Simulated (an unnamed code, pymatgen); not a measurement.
**What cell gives these lines?**

A single-phase powder gives the lines below with neutrons of λ = 1 Å. It contains S, Si, Mg and Na.

The pattern is calculated, not measured: kinematic powder neutron diffraction, constant wavelength, bound coherent scattering lengths of natural elements, Lorentz factor 1/(sin² θ cos θ), nuclear scattering alone (pymatgen; no thermal factor). Listed are lines of intensity 1 or more between 0° and 30°.

2θ in degrees (relative intensity): 11.178 (13), 15.833 (31), 18.307 (4.2), 19.961 (45), 21.500 (4.5), 22.464 (47), 24.294 (100), 25.156 (2.4), 25.580 (3.1), 28.760 (4.0), 29.131 (34)

Q: What are the crystal system, the lattice parameters and the possible space groups?

The lines index on tetragonal axes, where 1/d² = (h² + k²)/a² + l²/c². Least squares over the listed lines gives 1/a² = 0.018970 and 1/c² = 0.025306 Å⁻².

```
2θ (°)  1/d² obs  hkl  1/d² calc
11.178   0.03794  110    0.03794
15.833   0.07588  200    0.07588
18.307   0.10123  002    0.10122
19.961   0.12015  211    0.12015
21.500   0.13916  112    0.13916
22.464   0.15176  220    0.15176
24.294   0.17711  202    0.17710
25.156   0.18969  310    0.18970
25.580   0.19603  301    0.19603
28.760   0.24671  103    0.24672
29.131   0.25298  222    0.25298
```

Cell: a = 7.2606 Å, c = 6.2862 Å; volume 331.4 Å³.

All indices obey h+k+l=2n, so the lattice is body-centred (I). The space group sets no further condition on zones or rows. Absences alone leave I4, I-4, I4/m, I422, I4mm, I-4m2, I-42m and I4/mmm; intensities must choose among them.

The lines alone don't give the cell's content. In the model, 2 formula units of Na2MgSiS4 fill the cell, 20.7 Å³ a site, density 2.27 g/cm³.

Structure used (Na₂MgSiS₄, I-42m (no. 121)):

| site | atom | x | y | z |
| --- | --- | --- | --- | --- |
| 8i | S | 0.1659 | 0.1659 | 0.2104 |
| 2a | Si | 0 | 0 | 0 |
| 2b | Mg | 0 | 0 | 1/2 |
| 4c | Na | 1/2 | 0 | 0 |

The structure is made up (other elements in a known structure type) and was relaxed with DFT (PBE) in that symmetry; it need not be stable.

Wall times of the underlying runs (Na2MgSiS4), all on 4 threads of Arm Neoverse V1, shared host:

| program | run | level | atoms | k-mesh | cutoff | wall time |
| --- | --- | --- | --- | --- | --- | --- |
| pymatgen | neutron powder pattern | – | – | – | – | 1.4 s |
| unnamed code | cell relaxation | PBE | 8 | 6×6×6 | 420 eV | 18 s |

[Logs are printed without paths, hosts, clocks, repeated set-up lines and the standing remarks that a program may print on its own settings, such as how far it seeks lower states.]

[A formula made up here can match a known compound.]
